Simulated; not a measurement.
**Ba on Al(111): change of the work function**

Wanted: Δφ(θ) for Ba/Al(111), starting from the bridge site.

Main program and level: unnamed code; plane-wave DFT, RPBE, built-in PAW, in the first sound run; inputs show where later runs differ.

### Step 1. The starting structure

The cell holds 4 atoms: 4 Al. Its edges and angles: a = 2.864 Å, b = 2.864 Å, c = 25.015 Å, α = 90.0°, β = 90.0°, γ = 60.0°. Vacuum lies along c.

### Step 2. The clean slab

The bare slab comes first, as the zero from which every change is counted. The two lowest layers are held at bulk places and the upper ones relax. The dipole correction removes the false field that a one-sided slab makes across the periodic vacuum, so each face gets a flat vacuum level of its own.

input.yaml reads:

```yaml
crystal:
  lattice:
    - [2.8637824638, 0.0, 0.0]
    - [1.4318912319, 2.4801083646, 0.0]
    - [0.0, 0.0, 25.0148057707]
  atoms:
    - { symbol: Al, position: [0.0, 0.0, 0.3597869231] }
    - { symbol: Al, position: [0.3333333333, 0.3333333333, 0.4532623077] }
    - { symbol: Al, position: [0.6666666667, 0.6666666667, 0.5467376923] }
    - { symbol: Al, position: [0.0, 0.0, 0.6402130769] }
kpoints:
  mp_grid: { grid: [12, 12, 1] }
hamiltonian:
  xc: rpbe
scf:
  occupations: { method: fermi_dirac, width: 0.1 }
  convergence: { dr2_threshold: 1.0e-08 }
efield:
  axis: 3
  dipole_correction: true
  ramp_position: 0.97
  ramp_width: 0.06
relax:
  f_tol: 0.02
  max_steps: 60
  constraints: [{ sites: [0, 1] }]
output:
  write_potential: true
  write_density: true
  volumetric_format: npy
```

Launch:

```sh
$ dft run input.yaml --threads 4 --pin off --max-ram 6144MiB --backend cpu --events-out ev --progress --plain --runs-dir out
```

Numbers of over 12 decimals in the logs are rounded to 6 here.

The log of the run:

```text
Engine: dft, aarch64-unknown-linux-gnu
Pseudopotentials: kind: paw
Pseudopotential: Al, paw, valence charge 3, recommended cutoff 420 eV (normal), Al.paw
Functional definition: RPBE
  parameter kappa = 0.804
  parameter beta = 0.066725
  exchange = rpbe_x(kappa = kappa, mu = beta*pi^2/3)
  correlation = pbe_c(beta = beta)
Crystal: 4 atoms, lattice volume = 177.667 Å³
Basis set: ecut = 420 eV, 3467 PW (Γ), exchange–correlation on 40×40×360 points (8 copies of the dense FFT grid, shifted against one another)
Bands: 10, of which v1, the nominal top of the filled ones, is band 6 counted from 1 (5 counted from 0)
Symmetry: 6 space group operations
k-points: 19 of 144 (time reversal used)
Non-local potential: Al, projectors of the file, l = 0: 2, l = 1: 2, l = 2: 1
PAW form: soft (Blöchl's): semilocal exchange-correlation on the pseudo side does not see the compensation charge
PAW frozen core: Al, regenerated for the run's functional, and the local potential with it (the file was generated under x = pbe(κ = 0.804, μ = 0.219515), c = pbe(β = 0.066725))
PAW one-centre angular grid: Al, 110 points (default); XC on 64 Gauss nodes
Initial density: superposition of atomic densities (neutral atoms: chi_scale 0, normalization atom), corrected by the library's trained network
Initial wavefunctions: pseudopotential atomic-orbital guess
Functional: x = rpbe, c = pbe(β = 0.066725)
SCF iter   1: F=—  HF=-2161.117334 eV  |F-HF|=—  |Δ(HF+E_count)|=         —  Δρ=1.72e-3  dr2=3.61e-2  ethr=1.77e-3  p=-0.000 e·Å  D=-1.79e-14 V/Å  ΔV_dip=0.00 eV  dr2_dipole=1.07e-6  V_vac-E_F(+/−)=3.86/3.86 eV  ⟨swp⟩=8.3  Hψ=1728  notcnv=0
efield: sawtooth ramp at fractional position 0.9700 (set: `efield.ramp_position`, or a place that a band, a saddle search or an elastic batch's reference lends), width 0.0600; the density the first Hamiltonian is built on has a dipole p = -0.000 e·Å; the dipole correction subtracts the counter field D = -1.79e-14 V/Å, which shifts the + side's vacuum level by +0.00 eV against the − side's; the planar-averaged density in the ramp window peaks in size at 6.8e-6 e/Å³
preconditioner: auto → LDOS  [metal: Δε(μ)=0.106 eV  Ē_g=6.474 eV  σ=0.100 eV  W_gap=0.25  n_scr=12 (ndim 8)  ℏωp=9.7 eV  f_vac=0.517  D(μ)=1.92/eV (n_scr^D=10)  β→1.0]
SCF iter   2: F=—  HF=-2161.113509 eV  |F-HF|=—  |Δ(HF+E_count)|=   3.82e-3  Δρ=4.40e-4  dr2=4.88e-4  ethr=3.01e-4  p=-0.000 e·Å  D=-2.33e-5 V/Å  ΔV_dip=0.00 eV  dr2_dipole=8.63e-7  V_vac-E_F(+/−)=3.96/3.96 eV  ⟨swp⟩=1.6  Hψ=378  notcnv=0
SCF iter   3: F=—  HF=-2161.113646 eV  |F-HF|=—  |Δ(HF+E_count)|=   1.37e-4  Δρ=1.47e-4  dr2=1.71e-4  ethr=4.07e-6  p=-0.000 e·Å  D=-9.78e-6 V/Å  ΔV_dip=0.00 eV  dr2_dipole=9.39e-10  V_vac-E_F(+/−)=3.97/3.97 eV  ⟨swp⟩=2.6  Hψ=387  notcnv=0
SCF iter   4: F=—  HF=-2161.113642 eV  |F-HF|=—  |Δ(HF+E_count)|=   4.80e-6  Δρ=3.03e-5  dr2=5.44e-6  ethr=1.42e-6  p=-0.000 e·Å  D=-4.61e-6 V/Å  ΔV_dip=0.00 eV  dr2_dipole=1.66e-9  V_vac-E_F(+/−)=3.97/3.97 eV  ⟨swp⟩=2.6  Hψ=308  notcnv=0
SCF iter   5: F=—  HF=-2161.113566 eV  |F-HF|=—  |Δ(HF+E_count)|=   7.58e-5  Δρ=6.95e-6  dr2=1.80e-7  ethr=4.53e-8  p=-0.000 e·Å  D=-1.91e-6 V/Å  ΔV_dip=0.00 eV  dr2_dipole=3.46e-11  V_vac-E_F(+/−)=3.97/3.97 eV  ⟨swp⟩=2.3  Hψ=319  notcnv=0
SCF iter   6: F=—  HF=-2161.113566 eV  |F-HF|=—  |Δ(HF+E_count)|=   2.90e-7  Δρ=1.71e-6  dr2=2.04e-8  ethr=8.33e-11  p=-0.000 e·Å  D=-8.23e-7 V/Å  ΔV_dip=0.00 eV  dr2_dipole=5.17e-13  V_vac-E_F(+/−)=3.97/3.97 eV  ⟨swp⟩=10.1  Hψ=1371  notcnv=0
SCF iter   7: F=-2161.113566 eV  HF=-2161.113566 eV  |F-HF|=1.51e-9  |Δ(HF+E_count)|=   3.52e-8  Δρ=3.71e-7  dr2=1.07e-9  ethr=8.33e-11  p=-0.000 e·Å  D=-1.42e-7 V/Å  ΔV_dip=0.00 eV  dr2_dipole=1.71e-13  V_vac-E_F(+/−)=3.97/3.97 eV  ⟨swp⟩=8.9  Hψ=1195  notcnv=0
SCF 1 converged in 7 iterations: F = -2161.113566 eV  dr2 = 1.07e-9
  greatest PAW one-centre occupation: 0.456 electrons in one spin orbital (limit 2), on the Al atom at site 0 (counted from 0), in its partial waves of l = 0
relax step   1: F+E_penalty+E_count = -2161.11356617 eV  Δ(F+E_penalty+E_count) = +0.000e0 eV  max|allowed force component| = 1.288e-1 eV/Å  Δτ_max = 0.0000 Å  (7 SCF iters, accepted)
Initial density: handed on by an earlier stage of this run
Initial wavefunctions: those handed on with the density
iter 1 solved again at ethr=9.11e-5 eV; its pass at ethr=3.10e-3 eV (dr2=1.09e-2 eV) is discarded
SCF iter   1: F=—  HF=-2161.115882 eV  |F-HF|=—  |Δ(HF+E_count)|=         —  Δρ=6.89e-4  dr2=1.08e-2  ethr=9.11e-5  p=-0.000 e·Å  D=-1.42e-7 V/Å  ΔV_dip=0.00 eV  dr2_dipole=1.94e-3  V_vac-E_F(+/−)=3.97/3.97 eV  ⟨swp⟩=1.2  Hψ=903  notcnv=0
efield: sawtooth ramp at fractional position 0.9700 (set: `efield.ramp_position`, or a place that a band, a saddle search or an elastic batch's reference lends), width 0.0600; the density the first Hamiltonian is built on has a dipole p = -0.000 e·Å; the dipole correction subtracts the counter field D = -1.42e-7 V/Å, which shifts the + side's vacuum level by +0.00 eV against the − side's; the planar-averaged density in the ramp window peaks in size at 1.5e-7 e/Å³
preconditioner: auto → LDOS  [metal: Δε(μ)=0.107 eV  Ē_g=6.449 eV  σ=0.100 eV  W_gap=0.25  n_scr=12 (ndim 8)  ℏωp=9.7 eV  f_vac=0.517  D(μ)=1.94/eV (n_scr^D=10)  β→1.0]
SCF iter   2: F=—  HF=-2161.114862 eV  |F-HF|=—  |Δ(HF+E_count)|=   1.02e-3  Δρ=4.01e-4  dr2=8.16e-4  ethr=9.01e-5  p=-0.000 e·Å  D=-5.36e-5 V/Å  ΔV_dip=0.00 eV  dr2_dipole=1.86e-5  V_vac-E_F(+/−)=3.97/3.97 eV  ⟨swp⟩=2.6  Hψ=288  notcnv=0
SCF iter   3: F=—  HF=-2161.114797 eV  |F-HF|=—  |Δ(HF+E_count)|=   6.56e-5  Δρ=8.35e-5  dr2=1.22e-4  ethr=6.80e-6  p=0.000 e·Å  D=2.93e-4 V/Å  ΔV_dip=-0.01 eV  dr2_dipole=1.75e-5  V_vac-E_F(+/−)=3.96/3.97 eV  ⟨swp⟩=2.3  Hψ=341  notcnv=0
SCF iter   4: F=—  HF=-2161.114783 eV  |F-HF|=—  |Δ(HF+E_count)|=   1.40e-5  Δρ=1.96e-5  dr2=8.51e-6  ethr=1.02e-6  p=0.000 e·Å  D=3.31e-4 V/Å  ΔV_dip=-0.01 eV  dr2_dipole=1.26e-6  V_vac-E_F(+/−)=3.96/3.97 eV  ⟨swp⟩=1.8  Hψ=278  notcnv=0
SCF iter   5: F=—  HF=-2161.114738 eV  |F-HF|=—  |Δ(HF+E_count)|=   4.49e-5  Δρ=3.83e-6  dr2=7.25e-8  ethr=7.09e-8  p=0.000 e·Å  D=3.36e-4 V/Å  ΔV_dip=-0.01 eV  dr2_dipole=3.87e-9  V_vac-E_F(+/−)=3.96/3.97 eV  ⟨swp⟩=2.0  Hψ=269  notcnv=0
SCF iter   6: F=-2161.114738 eV  HF=-2161.114738 eV  |F-HF|=8.70e-9  |Δ(HF+E_count)|=   8.78e-8  Δρ=7.68e-7  dr2=2.35e-9  ethr=8.33e-11  p=0.000 e·Å  D=3.41e-4 V/Å  ΔV_dip=-0.01 eV  dr2_dipole=1.16e-10  V_vac-E_F(+/−)=3.96/3.97 eV  ⟨swp⟩=10.2  Hψ=1378  notcnv=0
SCF 2 converged in 6 iterations: F = -2161.114738 eV  dr2 = 2.35e-9
  greatest PAW one-centre occupation: 0.456 electrons in one spin orbital (limit 2), on the Al atom at site 3 (counted from 0), in its partial waves of l = 0
relax step   2: F+E_penalty+E_count = -2161.11473810 eV  Δ(F+E_penalty+E_count) = -1.172e-3 eV  max|allowed force component| = 5.958e-2 eV/Å  Δτ_max = 0.0311 Å  (6 SCF iters, accepted)
SCF iter   1: F=—  HF=-2161.115231 eV  |F-HF|=—  |Δ(HF+E_count)|=         —  Δρ=2.18e-4  dr2=1.05e-3  ethr=8.73e-5  p=0.000 e·Å  D=3.41e-4 V/Å  ΔV_dip=-0.01 eV  dr2_dipole=1.79e-4  V_vac-E_F(+/−)=3.96/3.97 eV  ⟨swp⟩=3.0  Hψ=664  notcnv=0
efield: sawtooth ramp at fractional position 0.9700 (set: `efield.ramp_position`, or a place that a band, a saddle search or an elastic batch's reference lends), width 0.0600; the density the first Hamiltonian is built on has a dipole p = 0.000 e·Å; the dipole correction subtracts the counter field D = 3.41e-4 V/Å, which shifts the + side's vacuum level by -0.01 eV against the − side's; the planar-averaged density in the ramp window peaks in size at 1.4e-7 e/Å³
preconditioner: auto → LDOS  [metal: Δε(μ)=0.112 eV  Ē_g=6.450 eV  σ=0.100 eV  W_gap=0.26  n_scr=12 (ndim 8)  ℏωp=9.7 eV  f_vac=0.517  D(μ)=1.89/eV (n_scr^D=10)  β→1.0]
SCF iter   2: F=—  HF=-2161.115122 eV  |F-HF|=—  |Δ(HF+E_count)|=   1.09e-4  Δρ=1.31e-4  dr2=8.71e-5  ethr=8.73e-6  p=0.000 e·Å  D=3.59e-4 V/Å  ΔV_dip=-0.01 eV  dr2_dipole=4.89e-7  V_vac-E_F(+/−)=3.96/3.97 eV  ⟨swp⟩=1.8  Hψ=377  notcnv=0
SCF iter   3: F=—  HF=-2161.115064 eV  |F-HF|=—  |Δ(HF+E_count)|=   5.86e-5  Δρ=2.13e-5  dr2=8.88e-6  ethr=7.26e-7  p=0.000 e·Å  D=2.60e-4 V/Å  ΔV_dip=-0.01 eV  dr2_dipole=1.84e-6  V_vac-E_F(+/−)=3.97/3.97 eV  ⟨swp⟩=2.5  Hψ=342  notcnv=0
SCF iter   4: F=—  HF=-2161.115063 eV  |F-HF|=—  |Δ(HF+E_count)|=   2.15e-7  Δρ=4.67e-6  dr2=4.63e-7  ethr=7.40e-8  p=0.000 e·Å  D=2.36e-4 V/Å  ΔV_dip=-0.01 eV  dr2_dipole=8.96e-8  V_vac-E_F(+/−)=3.97/3.97 eV  ⟨swp⟩=1.7  Hψ=261  notcnv=0
SCF iter   5: F=-2161.115064 eV  HF=-2161.115064 eV  |F-HF|=1.27e-8  |Δ(HF+E_count)|=   3.74e-8  Δρ=1.01e-6  dr2=2.08e-9  ethr=8.33e-11  p=0.000 e·Å  D=2.31e-4 V/Å  ΔV_dip=-0.01 eV  dr2_dipole=9.51e-11  V_vac-E_F(+/−)=3.97/3.97 eV  ⟨swp⟩=8.5  Hψ=1424  notcnv=0
SCF 3 converged in 5 iterations: F = -2161.115064 eV  dr2 = 2.08e-9
relax step   3: F+E_penalty+E_count = -2161.11506352 eV  Δ(F+E_penalty+E_count) = -3.254e-4 eV  max|allowed force component| = 8.344e-4 eV/Å  Δτ_max = 0.0093 Å  (5 SCF iters, accepted)
NSCF: frozen V_eff on 19 k-points
the band table was solved once a step of the walk had ended and its energy, with any forces and stress, was formed, with the checks that follow a solve (2053 applications of the Hamiltonian). They found nothing against the state; the energy, forces and stress were not computed again (output.eigenvalues in the input reference)
WARN: The input density's exchange-correlation potential varies sharply where the density is thin. Do not read a vacuum level from v_tot or v_xc, or from such a field of the output density. On a cell that repeats whose density bears no net charge and no dipole along the vacuum's axis use v_es (v_loc + v_h of the components); under efield.dipole_correction with no amplitude use v_es + v_field, which holds any external [...]
SCF converged after 5 iterations
Free energy (F): -2161.115064 eV
Harris-Foulkes:  -2161.115064 eV  (|F-HF|=1.27e-8)
Internal energy: -2161.052705 eV  (E = F + TS)
E sigma→0 (E₀):  -2161.083884 eV
Entropy (-TS):   -0.062358 eV (-15.590 meV/atom)
Fermi energy:    0.550018 eV
Dipole field:    D = 0.000217 V/Å  (p = 0.000213 e·Å, saw-weighted, corrected)
Work function:   Φ+ = 3.9658 eV   Φ− = 3.9713 eV
Levels:          The Fermi level and band energies are counted from a zero that moves with the ramp; work functions are not
--- Per-component energies (eV) ---
  E_band       = -43.297804
  E_kinetic    = 87.157839
  E_local      = -2982.874291  (includes V_loc(G=0)·N_el)
  E_nonlocal   = 40.169008
  E_hartree    = 1469.040824
  E_xc         = -157.134852
  E_vxc        = -112.293217  (∫ρ·V_xc dr)
  E_paw        = -1880.162865  (= ΣΔE_a)
  E_vpaw       = -13.539286  (= ΣTr[D̂ρ^β])
  E_aug_tail   = -0.000006  (compensation charges beyond the density's cutoff)
  E_efield     = 0.000000  (sawtooth field / dipole correction)
  E_vefield    = 0.000012  (∫n·V_field dr)
  E_ewald      = 1262.820683
  E_core_change = -0.069045  (= ΣΔE_core)
  E_smearing   = -0.062358  (= −TS)
  E_closure    = -0.000000  (closes the sum)
  Σ components = -2161.115064   (vs F -2161.115064, Δ=0.00e0)
--- Forces (eV/Å), atoms counted from 1 ---
  atom   1  Al     0.00000000     0.00000000    -0.06534916
  atom   2  Al     0.00000000     0.00000000     0.06493921
  atom   3  Al     0.00000000    -0.00000000    -0.00041305
  atom   4  Al     0.00000000    -0.00000000     0.00083437
  max |Σ_I F_I| component: 1.14e-5 eV/Å
--- Band table (eV; the first three rows and the last of 19) ---
  k-point 0: bands = ["-10.1920", "-9.1335", "-7.5318", "-5.3025", "-2.8505", "0.0533", "2.6128", "3.9582", "4.4131", "5.4041"]
  k-point 1: bands = ["-10.0253", "-8.9677", "-7.3672", "-5.1382", "-2.6937", "0.2091", "2.7683", "4.1222", "4.5786", "5.5663"]
  k-point 2: bands = ["-9.5264", "-8.4714", "-6.8746", "-4.6474", "-2.2241", "0.6703", "3.2148", "4.5963", "5.0570", "5.7627"]
  k-point 18: bands = ["-2.4813", "-2.3917", "-2.3883", "-1.5176", "-1.4970", "-1.3615", "-0.0801", "-0.0779", "0.9655", "2.4590"]
--- Relaxed structure (3 steps of the walk, 3 accepted, 0 SCFs on fresh bases) ---
  F+E_penalty+E_count = -2161.11506352 eV   max|allowed force component| = 8.344e-4 eV/Å
  atoms:
    - { symbol: Al, position: [0.0, 0.0, 0.3597869231] }
    - { symbol: Al, position: [0.333333, 0.333333, 0.453262] }
    - { symbol: Al, position: [0.666667, 0.666667, 0.545867] }
    - { symbol: Al, position: [0, 0, 0.640320] }
```

Run time: 2.9 s. Hardware: 4 threads of Arm Neoverse V1, shared host; peak memory 0.38 GiB; 11 s of CPU time.

The steps of the relaxation:

```tsv
step	energy less that of the first step (eV)	largest force component (eV/Å)
1	0.0000	0.1288
2	-0.0012	0.0596
3	-0.0015	0.0008
```

The run keeps the 6 symmetry operations that it works with, so distortions that break them were not tested.

The atoms that moved most (Å):

```tsv
atom	dx	dy	dz	length
Al3	0.000	0.000	-0.022	0.022
```

Final coordinates:

```xyz
4
Lattice="2.8638 0.0000 0.0000 1.4319 2.4801 0.0000 0.0000 0.0000 25.0148" Properties=species:S:1:pos:R:3
Al    0.0000    0.0000    9.0000
Al    1.4319    0.8267   11.3383
Al    2.8638    1.6534   13.6548
Al    0.0000    0.0000   16.0175
```

This step gave:

```
energy at zero smearing   : -2161.0839 eV
work function, upper face : 3.966 eV
dipole along the normal   : 2.13e-4 e·Å
```

Running mean over 2.338 Å of the planar mean; the ramp of the sawtooth is left out. The electron's electrostatic potential energy less the Fermi level by z:

```tsv
z (Å)	electron's electrostatic potential energy less the Fermi level (eV)
3.5	3.97
4.0	3.97
4.5	3.97
5.0	3.96
5.5	3.94
6.0	3.87
6.5	3.64
7.0	2.86
7.5	0.947
8.0	-1.41
8.5	-3.51
9.0	-4.44
9.5	-4.59
10.0	-4.62
10.5	-4.64
11.0	-4.65
11.5	-4.66
12.0	-4.71
12.5	-4.73
13.0	-4.71
13.5	-4.65
14.0	-4.60
14.5	-4.54
15.0	-4.52
15.5	-4.52
16.0	-4.44
16.5	-3.56
17.0	-1.49
17.5	0.862
18.0	2.80
18.5	3.62
19.0	3.86
19.5	3.93
20.0	3.96
20.5	3.96
21.0	3.96
21.5	3.97
```

The relaxation took 3 steps and lowered the energy by 0.0015 eV; the largest force on the free atoms ends at 8.3e-4 eV/Å.

The work function of the upper face is 3.97 eV.

(Continued in part 2 of 5.)

[Logs are printed without paths, hosts, clocks, repeated set-up lines and the standing remarks that a program may print on its own settings, such as how far it seeks lower states.]

[Hosts, paths, dates, database ids (printed as entryN), source tags and the programs' standing remarks are cut or masked in the printed files.]

[Maps of the electrostatic potential energy from the program leave out the sawtooth potential of an applied field or a dipole correction, so their vacuum need not be flat; planar profiles and work functions include it.]
